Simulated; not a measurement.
# Simulated STM of Ni(110)-(1x3) missing row, part 3 of 3

Wanted: filled- and empty-state images of Ni(110)-(1x3) missing row.

Plane-wave DFT, r2SCAN, built-in PAW (the session's first sound run).

So far, work function, upper face (eV): step 2 (relaxation, r2SCAN) 4.51; step 3 (images and spectra, r2SCAN) 4.54; step 4 (another functional: hamiltonian.xc = "rpbe") 4.49; step 5 (another functional: hamiltonian.xc = "pbe") 4.66.

### 6. The same run with other settings

This step: plane-wave DFT, r2SCAN, built-in PAW; Tersoff-Hamann images.

A run with a changed input: it repeats the earlier run that gave the images with kpoints.mp_grid.grid from [6, 24, 1] to [2, 6, 1]; its output block differs too.

input.yaml reads:

```yaml
crystal:
  lattice:
    - [10.56, 0.0, 0.0]
    - [0.0, 2.4890158698, 0.0]
    - [0.0, 0.0, 21.9780317396]
  atoms:
    - { symbol: Ni, position: [1.7e-09, 0.0, 0.3867498282], spin: 0.7 }
    - { symbol: Ni, position: [0.3333333317, 0.0, 0.3867498282], spin: 0.7 }
    - { symbol: Ni, position: [0.6666666667, 0.0, 0.3867498282], spin: 0.7 }
    - { symbol: Ni, position: [0.1666666667, 0.5, 0.4433749141], spin: 0.7 }
    - { symbol: Ni, position: [0.5000000017, 0.5, 0.4433749141], spin: 0.7 }
    - { symbol: Ni, position: [0.8333333317, 0.5, 0.4433749141], spin: 0.7 }
    - { symbol: Ni, position: [0.0001396224, 0.0, 0.4959691873], spin: 0.7 }
    - { symbol: Ni, position: [0.3331937109, 0.0, 0.4959691873], spin: 0.7 }
    - { symbol: Ni, position: [0.6666666667, 0.0, 0.5011333534], spin: 0.7 }
    - { symbol: Ni, position: [0.1666666667, 0.5, 0.5553492168], spin: 0.7 }
    - { symbol: Ni, position: [0.4974625293, 0.5, 0.5540016747], spin: 0.7 }
    - { symbol: Ni, position: [0.835870804, 0.5, 0.5540016747], spin: 0.7 }
    - { symbol: Ni, position: [0.0009545702, 0.0, 0.6045718675], spin: 0.7 }
    - { symbol: Ni, position: [0.3323787631, 0.0, 0.6045718675], spin: 0.7 }
magnetization:
  spin_polarized: true
kpoints:
  mp_grid: { grid: [2, 6, 1] }
hamiltonian:
  xc: r2scan
scf:
  occupations: { method: fermi_dirac, width: 0.05 }
  convergence: { dr2_threshold: 1.0e-09 }
  n_extra_bands: 28
efield:
  axis: 3
  dipole_correction: true
  ramp_position: 0.97
  ramp_width: 0.06
output:
  band_densities: [{ e_range: [-0.5, 0] }, { e_range: [0, 0.5] }]
  write_potential: true
  write_density: true
  volumetric_format: npy
```

The run is started by

```
$ dft run input.yaml --threads 8 --pin off --max-ram 12288MiB --backend cpu --events-out ev --progress --plain --runs-dir out
```

Run time: 21 min. Hardware: 8 threads of Arm Neoverse V2, shared host; peak memory 5.8 GiB; 2.7 h of CPU time.

| quantity | this run | earlier run | difference |
| --- | --- | --- | --- |
| work function, upper face (eV) | 4.543 | 4.543 | -2.2e-4 |
| work function, lower face (eV) | 4.322 | 4.229 | 0.093 |
| dipole along the normal (e·Å) | -0.03214 | -0.04565 | 0.014 |
| total moment (μB) | 11.26 | 11.31 | -0.051 |
| decay constant at -0.5 V (Å⁻¹) | 1.192 | 1.198 | -0.0058 |
| corrugation at -0.5 V, setpoint from 3 Å (Å) | 1.131 | 0.9782 | 0.15 |
| corrugation at -0.5 V, setpoint from 3 Å, polarised tip (Å) | 1.106 | 0.9791 | 0.13 |
| decay constant at +0.5 V (Å⁻¹) | 1.133 | 1.131 | 0.0025 |
| corrugation at +0.5 V, setpoint from 3 Å (Å) | 1.167 | 0.9267 | 0.24 |

What moves beyond 0.01 in its unit (for the dipole 0.5 % and 5e-5 e·Å, for corrugations under 0.1 Å a tenth of their size): dipole along the normal (+0.0135 e·Å), corrugation at +0.5 V, setpoint from 3 Å (+0.24 Å), corrugation at -0.5 V, setpoint from 3 Å (+0.153 Å), corrugation at -0.5 V, setpoint from 3 Å, polarised tip (+0.127 Å) and work function, lower face (+0.0928 eV), among others.

The change shows in the results, which are not taken further.

### 7. The same run with other settings

Another changed input: it repeats the earlier run that gave the images with kpoints.mp_grid.grid from [6, 24, 1] to [4, 16, 1]; its output block differs too.

input.yaml, as its differences from that of step 6:

```diff
@@ -23,3 +23,3 @@
 kpoints:
-  mp_grid: { grid: [2, 6, 1] }
+  mp_grid: { grid: [4, 16, 1] }
 hamiltonian:
```

Elapsed: 15 min, on 8 threads; peak memory 8.8 GiB.

| quantity | this run | earlier run | difference |
| --- | --- | --- | --- |
| work function, upper face (eV) | 4.539 | 4.543 | -0.0044 |
| work function, lower face (eV) | 4.226 | 4.229 | -0.0024 |
| dipole along the normal (e·Å) | -0.04536 | -0.04565 | 2.9e-4 |
| total moment (μB) | 11.60 | 11.31 | 0.29 |
| decay constant at -0.5 V (Å⁻¹) | 1.196 | 1.198 | -0.0018 |
| corrugation at -0.5 V, setpoint from 3 Å (Å) | 0.9774 | 0.9782 | -8.1e-4 |
| corrugation at -0.5 V, setpoint from 3 Å, polarised tip (Å) | 0.9794 | 0.9791 | 2.1e-4 |
| decay constant at +0.5 V (Å⁻¹) | 1.133 | 1.131 | 0.0028 |
| corrugation at +0.5 V, setpoint from 3 Å (Å) | 0.9425 | 0.9267 | 0.016 |

What moves beyond 0.01 in its unit (for the dipole 0.5 % and 5e-5 e·Å, for corrugations under 0.1 Å a tenth of their size): total moment (+0.285 μB), corrugation at +0.5 V, setpoint from 3 Å (+0.0157 Å) and dipole along the normal (+0.000294 e·Å).

The change shows in the results, which are not taken further.

### 8. What came out

| Item | Value |
| --- | --- |
| work function | 4.54 eV |
| filled states, sample bias -0.1 V, setpoint the mean density at 3 Å | corrugation 0.79 Å, highest over Ni |
| filled states, sample bias -0.1 V, setpoint the mean density at 5 Å | corrugation 0.39 Å, highest over Ni |
| filled states, sample bias -0.5 V, setpoint the mean density at 3 Å | corrugation 0.98 Å, highest over Ni |
| filled states, sample bias -0.5 V, setpoint the mean density at 5 Å | corrugation 0.51 Å, highest over Ni |
| filled states, sample bias -1 V, setpoint the mean density at 3 Å | corrugation 1.2 Å, highest over Ni |
| filled states, sample bias -1 V, setpoint the mean density at 5 Å | corrugation 0.68 Å, highest over Ni |
| empty states, sample bias +0.1 V, setpoint the mean density at 3 Å | corrugation 0.56 Å, highest over Ni |
| empty states, sample bias +0.1 V, setpoint the mean density at 5 Å | corrugation 0.25 Å, highest over Ni |
| empty states, sample bias +0.5 V, setpoint the mean density at 3 Å | corrugation 0.93 Å, highest over Ni |
| empty states, sample bias +0.5 V, setpoint the mean density at 5 Å | corrugation 0.60 Å, highest over Ni |
| empty states, sample bias +1 V, setpoint the mean density at 3 Å | corrugation 1.0 Å, highest over Ni |
| empty states, sample bias +1 V, setpoint the mean density at 5 Å | corrugation 0.65 Å, highest over Ni |

The bright spots lie over Ni in the filled states and over Ni in the empty states, with corrugations from 0.25 to 1.2 Å. Between 3 and 5 Å the density falls as exp(−2κz) with κ from 1.13 to 1.21 Å⁻¹, so the current drops by a factor of 9.6 to 11 per ångström. A spin-polarised tip changes the corrugation; over all biases run the largest change is from 0.79 to 0.91 Å. Windows of 0.1 eV or less hold few states of the mesh, so their images are sensitive to sampling. The Tersoff-Hamann model takes an s-wave tip and leaves out forces between tip and sample. The in-plane cell was held at the value typed in, not relaxed. The magnetic order is the one reached from the typed start; other orders were not compared.

[Logs are printed without paths, hosts, clocks, repeated set-up lines and the standing remarks that a program may print on its own settings, such as how far it seeks lower states.]

[Hosts, paths, dates, database ids (printed as entryN), source tags and the programs' standing remarks are cut or masked in the printed files.]
